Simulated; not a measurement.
# The I–V curve of a TaC/GaN/TaC junction, part 4 of 4

What current flows through TaC/GaN/TaC, and is the curve linear and symmetric? Both electrodes are TaC rock salt(001); the barrier is GaN zinc blende(001) (Ga and Ga faces). In the first transport cell, after relaxation, the nearest pair of electrode and barrier is C–Ga at 2.90 Å, at a slant, at the lower face and C–Ga at 3.20 Å, at a slant, at the upper one. All share a net of side 3.193 Å, which strains the lower electrode by +0.8 % and the barrier by -0.8 %, against typed lattice constants near PBE's. The first steps treat the bulk electrodes alone.

PBE DFT, plane waves, PAW files (the session's first sound run).

So far. Step 3 (Relaxing the interfaces): The largest force component on a free atom ends at 0.020 eV/Å. At one or more of this run's solves the program warned of density in the dipole ramp over its bound, where dipole, forces and levels can be off. Step 4 (Current under bias): All 5 points reached self-consistency. On every other mesh point the currents change by up to 9 %. The leads' potential repeats within 14 meV.

### Step 5. Transmission over a wide range of energy

This step: PBE DFT, plane waves, PAW files; ballistic transmission by layer matching between semi-infinite leads.

The relaxed core is set between ideal electrode layers (this cell holds 5 atomic planes between the electrodes; where that differs from the relaxed slab, whole periods were copied in or cut out without a new relaxation), which the solver continues as semi-infinite leads. A wide energy window on a coarse mesh (10×10) shows where the Fermi level lies against the barrier's bands; the projected density of states shows how far the metals' states reach in.

input.yaml

```yaml
crystal:
  lattice:
    - [3.193, 0.0, 0.0]
    - [0.0, 3.193, 0.0]
    - [0.0, 0.0, 73.0051139784]
  atoms:
    - { symbol: C, position: [0.5, 0.5, 0.0958836939] }
    - { symbol: Ta, position: [0.0, 0.0, 0.0958836939] }
    - { symbol: C, position: [0.0, 0.0, 0.1264869087] }
    - { symbol: Ta, position: [0.5, 0.5, 0.1264869087] }
    - { symbol: C, position: [0.5, 0.5, 0.1570901236] }
    - { symbol: Ta, position: [0.0, 0.0, 0.1570901236] }
    - { symbol: C, position: [0.0, 0.0, 0.1876933385] }
    - { symbol: Ta, position: [0.5, 0.5, 0.1876933385] }
    - { symbol: C, position: [0.5, 0.5, 0.2182965533] }
    - { symbol: Ta, position: [0.0, 0.0, 0.2182965533] }
    - { symbol: C, position: [0.0, 0.0, 0.2488997682] }
    - { symbol: Ta, position: [0.5, 0.5, 0.2488997682] }
    - { symbol: C, position: [0.5, 0.5, 0.279502983] }
    - { symbol: Ta, position: [0.0, 0.0, 0.279502983] }
    - { symbol: C, position: [0.0, 0.0, 0.3101061979] }
    - { symbol: Ta, position: [0.5, 0.5, 0.3101061979] }
    - { symbol: C, position: [0.5, 0.5, 0.3407094128] }
    - { symbol: Ta, position: [0.0, 0.0, 0.3407094128] }
    - { symbol: C, position: [0.0, 0.0, 0.3713126276] }
    - { symbol: Ta, position: [0.5, 0.5, 0.3713126276] }
    - { symbol: C, position: [0.5, 0.5, 0.4019158425] }
    - { symbol: Ta, position: [0.0, 0.0, 0.4019158425] }
    - { symbol: C, position: [0.0, 0.0, 0.432512575] }
    - { symbol: Ta, position: [0.5, 0.5, 0.4319435726] }
    - { symbol: Ga, position: [0.5, 0.0, 0.4656303182] }
    - { symbol: "N", position: [0.0, 0.0, 0.4816756164] }
    - { symbol: Ga, position: [0.0, 0.5, 0.4971896747] }
    - { symbol: "N", position: [0.5, 0.5, 0.513086754] }
    - { symbol: Ga, position: [0.5, 0.0, 0.5298964878] }
    - { symbol: C, position: [0.0, 0.0, 0.5679624335] }
    - { symbol: Ta, position: [0.5, 0.5, 0.5682718537] }
    - { symbol: C, position: [0.5, 0.5, 0.5980841575] }
    - { symbol: Ta, position: [0.0, 0.0, 0.5980841575] }
    - { symbol: C, position: [0.0, 0.0, 0.6286873724] }
    - { symbol: Ta, position: [0.5, 0.5, 0.6286873724] }
    - { symbol: C, position: [0.5, 0.5, 0.6592905872] }
    - { symbol: Ta, position: [0.0, 0.0, 0.6592905872] }
    - { symbol: C, position: [0.0, 0.0, 0.6898938021] }
    - { symbol: Ta, position: [0.5, 0.5, 0.6898938021] }
    - { symbol: C, position: [0.5, 0.5, 0.720497017] }
    - { symbol: Ta, position: [0.0, 0.0, 0.720497017] }
    - { symbol: C, position: [0.0, 0.0, 0.7511002318] }
    - { symbol: Ta, position: [0.5, 0.5, 0.7511002318] }
    - { symbol: C, position: [0.5, 0.5, 0.7817034467] }
    - { symbol: Ta, position: [0.0, 0.0, 0.7817034467] }
    - { symbol: C, position: [0.0, 0.0, 0.8123066615] }
    - { symbol: Ta, position: [0.5, 0.5, 0.8123066615] }
    - { symbol: C, position: [0.5, 0.5, 0.8429098764] }
    - { symbol: Ta, position: [0.0, 0.0, 0.8429098764] }
    - { symbol: C, position: [0.0, 0.0, 0.8735130913] }
    - { symbol: Ta, position: [0.5, 0.5, 0.8735130913] }
    - { symbol: C, position: [0.5, 0.5, 0.9041163061] }
    - { symbol: Ta, position: [0.0, 0.0, 0.9041163061] }
kpoints:
  mp_grid: { grid: [8, 8, 1] }
scf:
  occupations: { method: fermi_dirac, width: 0.1 }
  max_iter: 150
hamiltonian:
  xc: pbe
output:
  transmission:
    kmesh: [10, 10]
    e_range: [-3, 3]
    de: 0.1
    leads: [[10, 12], [41, 43]]
  dos: { projected: true, e_range: [-6, 5], de: 0.05 }
  write_potential: true
  write_density: true
  volumetric_format: npy
```

On the command line:

```bash
$ dft run input.yaml --threads 4 --pin off --max-ram 16384MiB --backend cpu --events-out ev --progress --plain --runs-dir out
```

Numbers of over 12 decimals in the logs are rounded to 6 here.

The program printed:

```text
[...]
Crystal: 53 atoms, lattice volume = 744.305 Å³
Basis set: ecut = 420 eV, 14579 PW (Γ)
Bands: 282, of which v1, the nominal top of the filled ones, is band 229 counted from 1 (228 counted from 0)
Symmetry: 4 space group operations
[...]
k-points: 25 of 64
[...]
SCF iter   1: F=—  HF=-256538.805126 eV  |F-HF|=—  |Δ(HF+E_count)|=         —  Δρ=5.28e-3  dr2=8.55e1  ethr=1.77e-3  ⟨swp⟩=7.2  Hψ=31275  notcnv=0  defer=66
[...]
SCF iter   9: F=-256538.626632 eV  HF=-256538.626632 eV  |F-HF|=4.54e-8  |Δ(HF+E_count)|=   5.73e-9  Δρ=1.17e-6  dr2=5.56e-8  ethr=2.19e-11  ⟨swp⟩=13.8  Hψ=25267  notcnv=0
SCF 1 converged in 9 iterations: F = -256538.626632 eV  dr2 = 5.56e-8
[...]
transmission: 251 of 2484 steps passed
transmission: 497 of 2484 steps passed
[...]
transmission: 2484 of 2484 steps passed
[...]
SCF converged after 9 iterations
Free energy (F): -256538.626632 eV
[...]
Internal energy: -256538.039381 eV  (E = F + TS)
E sigma→0 (E₀):  -256538.333007 eV
Entropy (-TS):   -0.587250 eV (-11.080 meV/atom)
Fermi energy:    14.553741 eV
[...]
--- Band table (eV; the first three rows and the last of 25) ---
  k-point 0: bands = [... 225 lower, 12.9174, 13.0493, 13.0512, 13.0555, 13.0613, 13.1056, 13.1244, 13.1576, ... 49 higher]
  k-point 1: bands = [... 225 lower, 13.0574, 13.0816, 13.2219, 13.2555, 13.3770, 13.4453, 13.4974, 13.5749, ... 49 higher]
  k-point 2: bands = [... 225 lower, 14.1115, 14.1146, 14.2409, 14.2439, 14.2991, 14.2998, 14.4109, 14.4122, ... 49 higher]
  k-point 24: bands = [... 225 lower, 13.4570, 13.4613, 13.9666, 13.9800, 13.9963, 14.0875, 14.0891, 14.6384, ... 49 higher]
--- Transmission ---
  basis      : 89 plane waves across, 69 finite elements along
  points     : 36, standing for a mesh of 10 x 10
  energies   : 61 from -3.000000 to 3.000000 eV about the Fermi level, 0.100000 eV apart; the leads are filled to 0.000000 eV, and channels, transmission and decay are at 0.000000 eV
  crystal 0  : C1Ta1, at the sites [10, 12], period 2.2342 Å, over 24.58 Å; its Hamiltonian steps by up to 9.8 meV
    offset         : up to 0.0000 Å between an atom of the period and one for which it stands
    channels       : 1.120000e0 a spin
    conductance    : none, the energies end too early or step too widely for 300 K: set another output.transmission.e_range or a lower de, or, where they end at an eighth of basis.ecutwfc, a higher one
    slowest decay  : 0.0132 /Å at (0.1000, 0.1000)
[...]
channels       : 1.200000e0 a spin
[...]
slowest decay  : 0.1264 /Å at (0.1000, 0.2000)
  junction   : crystal 0 to crystal 1, 18.59 to 53.02 Å
    transmission   : 5.534782e-2 a spin
[...]
```

Wall time 12 min (4 threads of Arm Neoverse V1, shared host); peak memory 7.6 GiB; 47 min of CPU time.

This step gave:

* level to which the leads are filled: 0 eV from the Fermi level
* transmission at the Fermi level (a spin, zone mean): 0.05535
* channels of the lower lead: 1.12
* channels of the upper lead: 1.2
* potential step in the lower lead: 9.8 meV
* potential step in the upper lead: 10.7 meV

One spin. Transmission, zone mean against energy, zero at the Fermi level:

| energy (eV) | transmission, zone mean |
| --- | --- |
| -3.00 | 0.169 |
| -2.80 | 0.114 |
| -2.60 | 0.0540 |
| -2.50 | 0.0730 |
| -2.40 | 0.0653 |
| -2.20 | 0.0491 |
| -2.00 | 0.00810 |
| -1.80 | 0.00945 |
| -1.60 | 0.0187 |
| -1.30 | 0.0372 |
| -1.10 | 0.0636 |
| -0.90 | 0.0894 |
| -0.70 | 0.109 |
| -0.60 | 0.116 |
| -0.50 | 0.0999 |
| -0.30 | 0.0608 |
| -0.10 | 0.0493 |
| 0.00 | 0.0553 |
| 0.10 | 0.0695 |
| 0.20 | 0.0768 |
| 0.30 | 0.0678 |
| 0.50 | 0.0493 |
| 0.70 | 0.0352 |
| 0.90 | 0.0526 |
| 1.10 | 0.0656 |
| 1.30 | 0.0825 |
| 1.60 | 0.121 |
| 1.80 | 0.144 |
| 2.00 | 0.134 |
| 2.20 | 0.125 |
| 2.40 | 0.117 |
| 2.60 | 0.114 |
| 2.80 | 0.119 |
| 3.00 | 0.119 |

One spin. The open channels, zone mean by energy, zero at the Fermi level:

| energy (eV) | lower lead | upper lead |
| --- | --- | --- |
| -3.00 | 0.88 | 0.88 |
| -2.80 | 0.76 | 0.76 |
| -2.70 | 0.64 | 0.64 |
| -2.50 | 0.52 | 0.52 |
| -2.40 | 0.48 | 0.48 |
| -2.20 | 0.4 | 0.4 |
| -2.00 | 0.44 | 0.4 |
| -1.90 | 0.48 | 0.48 |
| -1.70 | 0.58 | 0.58 |
| -1.50 | 0.58 | 0.58 |
| -1.40 | 0.58 | 0.58 |
| -1.20 | 1.03 | 1.03 |
| -1.10 | 0.91 | 0.91 |
| -0.90 | 0.99 | 0.99 |
| -0.70 | 0.91 | 0.91 |
| -0.60 | 0.91 | 0.91 |
| -0.40 | 1.24 | 1.32 |
| -0.20 | 1.24 | 1.24 |
| -0.10 | 1.08 | 1.08 |
| 0.00 | 1.12 | 1.2 |
| 0.10 | 1.24 | 1.24 |
| 0.20 | 1.28 | 1.28 |
| 0.40 | 1.64 | 1.64 |
| 0.60 | 1.73 | 1.73 |
| 0.70 | 1.74 | 1.74 |
| 0.90 | 1.58 | 1.5 |
| 1.10 | 1.54 | 1.54 |
| 1.20 | 1.74 | 1.74 |
| 1.40 | 2.14 | 2.14 |
| 1.50 | 1.94 | 1.94 |
| 1.70 | 2.06 | 2.06 |
| 1.90 | 2.3 | 2.3 |
| 2.00 | 2.02 | 2.02 |
| 2.20 | 2.74 | 2.74 |
| 2.40 | 2.46 | 2.46 |
| 2.50 | 2.31 | 2.39 |
| 2.70 | 2.15 | 2.15 |
| 2.80 | 2.23 | 2.23 |
| 3.00 | 2.27 | 2.27 |

Transmission over k1 and k2. At 0.0000 eV from the Fermi level; zeros and values more than six decades under the largest are shown at that floor.

log10 of the mean of each cell; the least values stand at a floor. Values, 10 rows by 10 columns:
```
-1.3 -0.4 -1.3 -3.2 -1.0 -6.3 -1.0 -3.2 -1.3 -0.4
-0.9 -0.6 -2.5 -4.9 -1.6 -2.7 -1.6 -4.9 -2.5 -0.6
-1.3 -1.4 -2.2 -4.0 -6.3 -2.2 -6.3 -4.0 -2.2 -1.4
-6.3 -1.5 -1.7 -6.3 -6.3 -4.4 -6.3 -6.3 -1.7 -1.5
-6.3 -6.3 -3.5 -2.4 -4.2 -3.5 -4.2 -2.4 -3.5 -6.3
-6.3 -1.5 -1.7 -6.3 -6.3 -4.4 -6.3 -6.3 -1.7 -1.5
-1.3 -1.4 -2.2 -4.0 -6.3 -2.2 -6.3 -4.0 -2.2 -1.4
-0.9 -0.6 -2.5 -4.9 -1.6 -2.7 -1.6 -4.9 -2.5 -0.6
-1.3 -0.4 -1.3 -3.2 -1.0 -6.3 -1.0 -3.2 -1.3 -0.4
-1.9 -1.2 -0.3 -0.9 -6.3 -6.3 -6.3 -0.9 -0.3 -1.2
```
Columns: k1 (b1) from -0.5 to 0.4; rows upwards: k2 (b2) from -0.5 to 0.4.

Open channels of the lower lead over k1 and k2. At 0.0000 eV from the Fermi level.

Ten even steps from '_' (0.00) to '@' (2.00):
```
@@@@@@++++__++++@@@@
@@@@++++++@@++++++@@
@@++++++__@@__++++++
__++++____++____++++
____@@@@++@@++@@@@__
__++++____++____++++
@@++++++__@@__++++++
@@@@++++++@@++++++@@
@@@@@@++++__++++@@@@
@@@@@@@@______@@@@@@
```
Columns: k1 (b1) from -0.5 to 0.4; rows upwards: k2 (b2) from -0.5 to 0.4.

Projected DOS an atom over height of the atomic layer and energy from the Fermi level. Layers: TaC TaC TaC TaC TaC TaC TaC TaC TaC TaC TaC TaC Ga N Ga N Ga TaC TaC TaC TaC TaC TaC TaC TaC TaC TaC TaC TaC; projections on atoms miss part of the total, and the computed bands can run out at the top of the range; a column is the mean of 2 neighbouring layers, the last of those left over.

Values in states/eV, 22 rows by 15 columns, each cell a mean:
```
0.76 0.67 0.60 0.59 0.57 0.57 0.19 0.10 0.51 0.58 0.59 0.59 0.62 0.66 0.93
0.59 0.54 0.49 0.51 0.50 0.55 0.16 0.12 0.53 0.54 0.51 0.50 0.50 0.55 0.67
0.56 0.54 0.55 0.55 0.55 0.54 0.17 0.09 0.48 0.52 0.54 0.54 0.53 0.52 0.62
0.57 0.46 0.48 0.48 0.46 0.46 0.15 0.08 0.46 0.45 0.48 0.48 0.47 0.47 0.67
0.54 0.38 0.39 0.39 0.38 0.38 0.13 0.09 0.47 0.36 0.38 0.39 0.38 0.41 0.62
0.48 0.38 0.37 0.37 0.37 0.35 0.15 0.10 0.50 0.35 0.36 0.38 0.37 0.39 0.54
0.35 0.30 0.29 0.29 0.30 0.30 0.22 0.13 0.38 0.30 0.29 0.29 0.30 0.31 0.39
0.32 0.31 0.31 0.31 0.33 0.33 0.35 0.19 0.42 0.32 0.31 0.31 0.30 0.31 0.34
0.24 0.27 0.28 0.29 0.26 0.24 0.20 0.13 0.25 0.24 0.28 0.29 0.27 0.24 0.25
0.21 0.22 0.22 0.21 0.20 0.24 0.28 0.21 0.32 0.21 0.20 0.21 0.22 0.20 0.24
0.16 0.17 0.19 0.18 0.15 0.16 0.19 0.14 0.17 0.14 0.18 0.20 0.19 0.14 0.18
0.13 0.07 0.08 0.09 0.11 0.21 0.54 0.38 0.19 0.09 0.09 0.08 0.07 0.07 0.20
0.25 0.14 0.14 0.14 0.14 0.23 0.57 0.49 0.23 0.13 0.14 0.15 0.14 0.14 0.37
0.47 0.25 0.23 0.22 0.24 0.44 0.73 0.67 0.41 0.25 0.24 0.23 0.24 0.26 0.71
0.59 0.28 0.27 0.27 0.28 0.53 0.58 0.47 0.51 0.29 0.28 0.25 0.28 0.29 0.89
0.70 0.35 0.37 0.37 0.36 0.58 0.59 0.61 0.59 0.37 0.36 0.36 0.35 0.37 0.98
0.95 0.53 0.55 0.54 0.54 0.79 0.57 0.69 0.72 0.60 0.53 0.58 0.53 0.60 1.22
1.07 0.90 0.87 0.89 0.97 1.15 0.52 0.51 0.71 0.98 0.93 0.87 0.91 0.96 1.08
1.07 1.51 1.50 1.48 1.55 1.16 0.49 0.49 0.52 1.52 1.47 1.50 1.47 1.50 0.74
0.70 1.51 1.55 1.56 1.42 0.67 0.19 0.21 0.29 1.23 1.55 1.54 1.57 1.26 0.33
0.33 0.32 0.33 0.32 0.30 0.35 0.32 0.25 0.31 0.35 0.31 0.34 0.32 0.35 0.29
0.42 0.37 0.33 0.33 0.37 0.44 0.33 0.20 0.30 0.43 0.35 0.32 0.34 0.43 0.34
```
Columns: height of the atomic layer (Å) from 8.12 to 66.0 (not evenly spaced); rows upwards: energy from the Fermi level (eV) from -6 to 2.25.

At the Fermi level the transmission is 0.055, as a zone mean for one spin on this coarse mesh. At the Fermi level the layers of this cell's barrier hold from 0.043 to 0.50 states an eV and atom. In the worse lead the potential repeats within 11 meV, which the program lets pass.

### Step 6. A repeat with changed settings

This step: PBE DFT, plane waves, PAW files; current against voltage, self-consistent between two reservoirs; changed: scf.eigensolver.kind = "davidson", basis.precision = "f64".

This run repeats an earlier one, its twin (the current run, 5 atomic planes between the electrodes), with two settings changed (scf.eigensolver.kind, basis.precision; files written aside). It is meant to test whether the numerical route changes the result or only the time and how the run responds. Where the input is shown as a difference, that is against the step before, not the twin.

input.yaml: that of step 5 with these lines changed.

```diff
@@ -64,2 +64,3 @@
   max_iter: 150
+  eigensolver: { kind: davidson }
 hamiltonian:
@@ -67,8 +68,7 @@
 output:
-  transmission:
-    kmesh: [10, 10]
-    e_range: [-3, 3]
-    de: 0.1
+  current_voltage:
+    bias: [0.3, 1.0, -0.3, -1.0]
+    kmesh: [16, 16]
     leads: [[10, 12], [41, 43]]
-  dos: { projected: true, e_range: [-6, 5], de: 0.05 }
+    electrode_ends: [22, 29]
   write_potential: true
@@ -76 +76,3 @@
   volumetric_format: npy
+basis:
+  precision: f64
```

The program printed:

```text
Engine: dft, aarch64-unknown-linux-gnu
Pseudopotentials: kind: paw
Pseudopotential: C, paw, valence charge 4, recommended cutoff 420 eV (normal), C.paw
Pseudopotential: Ta, paw, valence charge 13, recommended cutoff 420 eV (normal), Ta.paw
Pseudopotential: Ga, paw, valence charge 13, recommended cutoff 420 eV (normal), Ga.paw
Pseudopotential: N, paw, valence charge 5, recommended cutoff 420 eV (normal), N.paw
Functional definition: PBE
  parameter kappa = 0.804
  parameter beta = 0.066725
  exchange = pbe_x(kappa = kappa, mu = beta*pi^2/3)
  correlation = pbe_c(beta = beta)
Crystal: 53 atoms, lattice volume = 744.305 Å³
Basis set: ecut = 420 eV, 14579 PW (Γ)
Bands: 282, of which v1, the nominal top of the filled ones, is band 229 counted from 1 (228 counted from 0)
Symmetry: 4 space group operations
Space group: Pmm2 (ITA 25), of the structure as read, at distance tolerance 9.1e-5 Å
k-points: 25 of 64
Non-local potential: C, projectors of the file, l = 0: 2, l = 1: 2, l = 2: 1
Non-local potential: Ta, projectors of the file, l = 0: 3, l = 1: 2, l = 2: 2, l = 3: 1
Non-local potential: Ga, projectors of the file, l = 0: 2, l = 1: 2, l = 2: 3, l = 3: 1
Non-local potential: N, projectors of the file, l = 0: 2, l = 1: 2, l = 2: 1
PAW form: soft (Blöchl's): semilocal exchange-correlation on the pseudo side does not see the compensation charge
PAW one-centre angular grid: C, 110 points (default); XC on 64 Gauss nodes
PAW one-centre angular grid: Ta, 590 points (default); XC on 64 Gauss nodes
PAW one-centre angular grid: Ga, 590 points (default); XC on 64 Gauss nodes
PAW one-centre angular grid: N, 110 points (default); XC on 64 Gauss nodes
Initial density: superposition of atomic densities (neutral atoms: chi_scale 0, normalization atom), corrected by the library's trained network
Initial wavefunctions: pseudopotential atomic-orbital guess
Functional: x = pbe(κ = 0.804, μ = 0.219515), c = pbe(β = 0.066725)
SCF iter   1: F=—  HF=-256538.797162 eV  |F-HF|=—  |Δ(HF+E_count)|=         —  Δρ=5.29e-3  dr2=8.55e1  ethr=1.77e-3  ⟨swp⟩=5.8  Hψ=28933  notcnv=0
preconditioner: auto → LDOS  [metal: Δε(μ)=0.015 eV  Ē_g=9.044 eV  σ=0.100 eV  W_gap=0.04  n_scr=206 (ndim 8)  ℏωp=22.2 eV  f_vac=0.146  D(μ)=17.21/eV (n_scr^D=98)  β→1.0]
SCF iter   2: F=—  HF=-256538.631942 eV  |F-HF|=—  |Δ(HF+E_count)|=   1.65e-1  Δρ=1.68e-3  dr2=1.12e0  ethr=1.77e-3  ⟨swp⟩=3.8  Hψ=13462  notcnv=0
iter 3 solved again at ethr=2.31e-6 eV; its pass at ethr=2.46e-4 eV (dr2=1.05e-2 eV) is discarded
SCF iter   3: F=—  HF=-256538.627766 eV  |F-HF|=—  |Δ(HF+E_count)|=   4.18e-3  Δρ=5.34e-4  dr2=1.07e-2  ethr=2.31e-6  ⟨swp⟩=11.2  Hψ=31191  notcnv=5  defer=45
SCF iter   4: F=—  HF=-256538.626792 eV  |F-HF|=—  |Δ(HF+E_count)|=   9.74e-4  Δρ=2.30e-4  dr2=1.32e-3  ethr=2.31e-6  ⟨swp⟩=6.4  Hψ=15246  notcnv=1  defer=23
SCF iter   5: F=—  HF=-256538.626656 eV  |F-HF|=—  |Δ(HF+E_count)|=   1.36e-4  Δρ=8.66e-5  dr2=1.19e-4  ethr=2.88e-7  ⟨swp⟩=6.1  Hψ=15088  notcnv=2  defer=11
SCF iter   6: F=—  HF=-256538.626633 eV  |F-HF|=—  |Δ(HF+E_count)|=   2.23e-5  Δρ=3.26e-5  dr2=3.33e-5  ethr=2.60e-8  ⟨swp⟩=5.1  Hψ=15330  notcnv=0  defer=9
SCF iter   7: F=—  HF=-256538.626632 eV  |F-HF|=—  |Δ(HF+E_count)|=   1.82e-6  Δρ=9.68e-6  dr2=3.70e-6  ethr=7.28e-9  ⟨swp⟩=5.1  Hψ=14488  notcnv=1  defer=6
SCF iter   8: F=—  HF=-256538.626632 eV  |F-HF|=—  |Δ(HF+E_count)|=   2.78e-7  Δρ=3.96e-6  dr2=8.16e-7  ethr=8.10e-10  ⟨swp⟩=4.8  Hψ=14882  notcnv=0  defer=8
SCF iter   9: F=-256538.626632 eV  HF=-256538.626632 eV  |F-HF|=5.61e-8  |Δ(HF+E_count)|=   1.40e-8  Δρ=1.65e-6  dr2=7.50e-8  ethr=1.79e-10  ⟨swp⟩=6.0  Hψ=14687  notcnv=0  defer=12
the search or the solves at the SCF's close seem to have found levels that the self-consistency loop had missed (the run counts 6). By its estimate they hold under 1e-12 electrons; where the run keeps them, the occupations were computed again with them
SCF 1 converged in 9 iterations: F = -256538.626632 eV  dr2 = 7.50e-8
[...]
bias +0 V, iteration  1: dr2 7.38e-2 eV, mean Fermi level 14.5480 eV
bias +0 V, iteration  2: dr2 9.96e-3 eV, mean Fermi level 14.5525 eV
bias +0 V, iteration  3: dr2 1.31e-3 eV, mean Fermi level 14.5501 eV
bias +0 V, iteration  4: dr2 1.94e-4 eV, mean Fermi level 14.5500 eV
bias +0 V, iteration  5: dr2 7.48e-5 eV, mean Fermi level 14.5503 eV
bias +0 V, iteration  6: dr2 3.87e-6 eV, mean Fermi level 14.5506 eV
bias +0 V, iteration  7: dr2 2.33e-7 eV, mean Fermi level 14.5507 eV
bias +0 V, iteration  8: dr2 7.17e-8 eV, mean Fermi level 14.5507 eV
bias +0.3 V, iteration  1: dr2 1.06e2 eV, mean Fermi level 14.5354 eV
bias +0.3 V, iteration  2: dr2 1.72e1 eV, mean Fermi level 14.5509 eV
```

Run time: 48 min. Hardware: 4 threads; peak memory 8.8 GiB.

The run was cut off at the time limit after its SCF loop had closed; no result of it is taken.

### Step 7. Results

```yaml
conductance_at_zero_bias: 5.9e13 S/m²
current_density_at_minus_1_v: -2.9e13 A/m²
current_density_at_minus_0p3_v: -1.5e13 A/m²
current_density_at_plus_0p3_v: 1.7e13 A/m²
current_density_at_plus_1_v: 4.8e13 A/m²
```

**Reading.** At 1 V the junction carries 4.8e13 A/m². Against the linear law (zero-bias conductance times bias) the currents are 0.49 (-1 V), 0.87 (-0.3 V), 0.96 (+0.3 V) and 0.83 (+1 V) times as large. A transmission of 0.055 across 9.9 Å is too high for tunnelling deep in a gap, so the spacer works as a low barrier at best. The forward current is 1.1 times the reverse one at ±0.3 V and 1.7 times the reverse one at ±1 V. On every other mesh point the current differs by up to 9.5 %, and the leads' misfit reaches 14 meV; ratios near 1 within such errors aren't resolved. Between 95 and 95 % of the bias drops across the junction. No spin-orbit coupling, phonons, disorder or image charges enter; the interfaces are ordered, one cell wide and lattice-matched by strain. Semilocal gaps are too small, which can bring a band edge of the barrier nearer to the Fermi level than it is.

[Logs are printed without paths, hosts, clocks, repeated set-up lines and the standing remarks that a program may print on its own settings, such as how far it seeks lower states.]

[Hosts, paths, dates, database ids (printed as entryN), source tags and the programs' standing remarks are cut or masked in the printed files.]
